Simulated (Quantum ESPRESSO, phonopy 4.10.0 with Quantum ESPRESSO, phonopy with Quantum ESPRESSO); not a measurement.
**WS2, 1 layer: zone-centre modes from displaced atoms**

Is this structure of WS2, 1 layer stable at the zone centre?

Method: DFT PBEsol+D3(BJ), plane waves, GBRV ultrasoft pseudopotentials (first level), in Quantum ESPRESSO 7.5.

## (1) The starting structure

The cell holds 3 atoms: 1 W and 2 S. Its edges and angles: a = 3.155 Å, b = 3.155 Å, c = 18.140 Å, α = 90.0°, β = 90.0°, γ = 120.0°. Vacuum lies along c.

Structure file:

```
W S
1.0
     1.57750   -2.73231    0.00000
     1.57750    2.73231    0.00000
     0.00000    0.00000   18.14000
W S
1 2
Direct
  0.33333 0.66667 0.50000
  0.66667 0.33333 0.58655
  0.66667 0.33333 0.41345
```

## (2) The level's own cell, Quantum ESPRESSO PBEsol+D3(BJ)

A level has its own equilibrium cell, which is sought here; levels that aren't relaxed below take the first one's cell. Plane waves with GBRV ultrasoft potentials: the basis doesn't move with the atoms and converges with the cutoff.

Contents of relax.py:

```python
import os
import numpy as np
from ase.io import read, write
from ase.calculators.espresso import Espresso, EspressoProfile
from ase.constraints import FixSymmetry
from ase.optimize import BFGS
from ase.filters import FrechetCellFilter

def calculator(label):
    return Espresso(profile=EspressoProfile(command='mpirun -n 8 pw.x -nk 8', pseudo_dir=os.path.abspath('pseudo')), directory=label,
                    pseudopotentials={'W': 'W.upf', 'S': 'S.upf'}, kpts=(9, 9, 1),
                    input_data=dict(ecutwfc=54.0, ecutrho=324.0, occupations='smearing', smearing='gaussian', degauss=0.002, conv_thr=1e-10,
                                    mixing_beta=0.7, electron_maxstep=200, tprnfor=True, tstress=True, vdw_corr='dft-d3', dftd3_version=4))

atoms = read('POSCAR')
atoms.set_constraint(FixSymmetry(atoms, symprec=1e-3))
atoms.calc = calculator('relax')
opt = BFGS(FrechetCellFilter(atoms, mask=[1, 1, 0, 0, 0, 1]), trajectory='relax.traj')
if not opt.run(fmax=0.002, steps=80):
    raise RuntimeError('relaxation not converged')
print('cell', atoms.cell.cellpar().round(4), 'volume per atom', round(atoms.get_volume() / len(atoms), 4))
```

Contents of POSCAR:

```
W  S 
 1.0000000000000000
     1.5774999999999999   -2.7323101489399035    0.0000000000000000
     1.5774999999999999    2.7323101489399035    0.0000000000000000
     0.0000000000000000    0.0000000000000000   18.1400000000000006
 W   S  
   1   2
Direct
  0.3333333333333333  0.6666666666666666  0.5000000000000000
  0.6666666666666666  0.3333333333333334  0.5865490628445424
  0.6666666666666666  0.3333333333333334  0.4134509371554576
```

Started as:

```
$ python relax.py
```

The runs that follow: displaced cells, Quantum ESPRESSO PBEsol+D3(BJ) (own cell); from forces to phonons, Quantum ESPRESSO PBEsol+D3(BJ) (own cell); the level's own cell, Quantum ESPRESSO PBEsol+D2; forces on displaced atoms, Quantum ESPRESSO PBEsol+D2 (own cell); force constants by phonopy, Quantum ESPRESSO PBEsol+D2 (own cell); the two compared: Quantum ESPRESSO PBEsol+D3(BJ) GBRV ultrasoft 40 (own cell) and Quantum ESPRESSO PBEsol+D2 GBRV ultrasoft 40 (own cell); the ladder. Settings of the main run: X PBEsol+D3(BJ), P GBRV ultrasoft, cutoff 40 Ry, smearing width 0.002 Ry, 9×9×1 k-mesh, own relaxed cell on, 1×1×1 supercell, displacement 0.02 Å, n displaced cells 5.

**Question.** What will these runs give for the highest and lowest optical mode, Quantum ESPRESSO PBEsol+D3(BJ) GBRV ultrasoft 40 (own cell); and highest optical zone-centre mode (first level)?

With Quantum ESPRESSO PBEsol+D3(BJ) the optical modes of WS2 at the zone centre run from 298 to 443 cm⁻¹, so it is stable at Γ. Each in its own relaxed cell, Quantum ESPRESSO PBEsol+D2 GBRV ultrasoft 40 misses Quantum ESPRESSO PBEsol+D3(BJ) GBRV ultrasoft 40 by 0.49 % of its highest frequency (root mean square). Where modes are paired by rank, a crossing of modes can hide larger changes than these shares show.

```
highest and lowest optical mode, Quantum ESPRESSO PBEsol+D3(BJ) GBRV ultrasoft 40 (own cell) : 443 and 298 cm⁻¹
highest and lowest optical mode, Quantum ESPRESSO PBEsol+D2 GBRV ultrasoft 40 (own cell)     : 441 and 296 cm⁻¹
highest optical zone-centre mode (no LO-TO term) (first level)                               : 443.0 cm⁻¹
```

No row of the table has an imaginary mode at the zone centre; other wavevectors were not solved. These are harmonic frequencies at zero temperature: anharmonic shifts and linewidths and thermal expansion are left out. Spin-orbit coupling is left out, which can matter for the heavy elements here. The sheet is repeated along c with vacuum between and no cut of the Coulomb interaction. The cell holds a single layer. Volumes include the vacuum, so their changes are changes of area.

Wall times in the study that this comes from, which may hold more runs than are used here (Quantum ESPRESSO, WS2, 3 atoms, k-mesh 9×9×1), all on 8 threads of Arm Neoverse N1, shared host:

| run | level | supercell | wall time |
| --- | --- | --- | --- |
| relax cell and atoms | PBEsol+D3(BJ) | – | 2.7 min |
| forces on displaced supercells | PBEsol+D3(BJ) | 1×1×1 | 84 s |
| relax cell and atoms | PBEsol+D2 | – | 2.7 min |
| forces on displaced supercells | PBEsol+D2 | 1×1×1 | 97 s |

[Host names and launcher messages were left out of these logs when they were recorded.]

[Logs are printed without paths, hosts, clocks, repeated set-up lines and the standing remarks that a program may print on its own settings, such as how far it seeks lower states.]

[Hosts, paths, dates, database ids (printed as entryN), source tags and the programs' standing remarks are cut or masked in the printed files.]
